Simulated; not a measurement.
Computed results, one entry a study.

```json
{"subject": "Cu(111) slab, 3 layers: relaxing the cell for a phonon run", "lattice_ang": [[2.4697, 0.0, -0.0], [-1.2349, 2.1389, 0.0], [-0.0, -0.0, 32.1369]], "atoms": [["Cu", 1.0, 0.0, 0.2028], ["Cu", 0.3333, 0.6667, 0.2671], ["Cu", 0.6667, 0.3333, 0.3314]], "method": "DFT PBEsol, scalar-relativistic, plane waves, PAW", "program": "unnamed code", "settings_of_one_run": "cutoff 420 eV, 18×18×1 k-mesh, Methfessel-Paxton occupations, smearing width 0.15 eV", "cost": "3 runs, 33 s in all on 8 threads of Arm Neoverse V2, shared host (the runs of this entry)", "notes": "Values taken over the cell’s volume include its vacuum. The program’s warnings: xc potential rough in thin density. The starting cell was built on a prototype and not taken from a measurement.", "results": {"space_group_after_relaxation_within_0p01_a": "P-3m1", "lattice_constant_a": "2.470 Å", "lattice_constant_b": "2.470 Å", "area_per_atom": "1.76 Å²"}}
```

[Logs are printed without paths, hosts, clocks, repeated set-up lines and the standing remarks that a program may print on its own settings, such as how far it seeks lower states.]

[Hosts, paths, dates, database ids (printed as entryN), source tags and the programs' standing remarks are cut or masked in the printed files.]
